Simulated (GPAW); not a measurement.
Entries from a set of simulations; values are calculated unless marked as measured.

### STM contrast on Mo2C(OH)2 MXene monolayer

The cell holds 7 atoms: 2 H, 2 O, 2 Mo and 1 C. Cell: a = 3.253 Å, b = 3.253 Å, c = 20.500 Å, α = 90.0°, β = 90.0°, γ = 120.0°. Vacuum lies along c.

```xyz
7
Lattice="3.2531 0.0000 0.0000 -1.6265 2.8172 0.0000 0.0000 0.0000 20.4996" Properties=species:S:1:pos:R:3
H     0.0000    1.8782    7.0000
O     0.0000    1.8782    7.9751
Mo    1.6265    0.9391    9.2908
C     0.0000    0.0000   10.2498
Mo    0.0000    1.8782   11.2088
O     1.6265    0.9391   12.5244
H     1.6265    0.9391   13.4996
```

```
method                    : GPAW, PAW setups; slab in vacuum (and 1 further level or step)
program                   : GPAW 26.7.0
settings of one run       : mode pw, cutoff 500 eV, PBE, k mesh (12, 12), fermi-dirac smearing, smearing width 0.05 eV, nbands 160, dipole on, probe 4.8 Å, height 4 Å, vac 7 Å, STM (-0.5, 0.5) V
cost                      : 2 runs, 46 min in all on 1 thread of Intel Xeon Platinum 8259CL at 2.50GHz (Skylake/Cascade Lake), shared host (the runs of this entry)
notes                     : This run has no spin polarisation, although Mo can carry a moment. The layer’s cell and atoms come from the relaxation; spin-orbit coupling and temperature are left out.
work function, both faces : 1.90 eV
dipole along the normal   : -1.4e-4 e Å
corrugation at -0.5 V     : 0.0222 Å
corrugation at 0.5 V      : 0.0254 Å
```

In GPAW's constant-current maps the tip height varies by under 0.05 Å at every bias shown (0.025 Å at most), which is near the numerical ripple of the maps: an s-wave tip would see an almost flat surface. Negative sample bias images filled states, positive bias empty ones. The images are of Tersoff-Hamann type: an s-wave tip, no tip-sample forces, heights closer than in a microscope.

[Logs are printed without paths, hosts, clocks, repeated set-up lines and the standing remarks that a program may print on its own settings, such as how far it seeks lower states.]

[Hosts, paths, dates, database ids (printed as entryN), source tags and the programs' standing remarks are cut or masked in the printed files.]
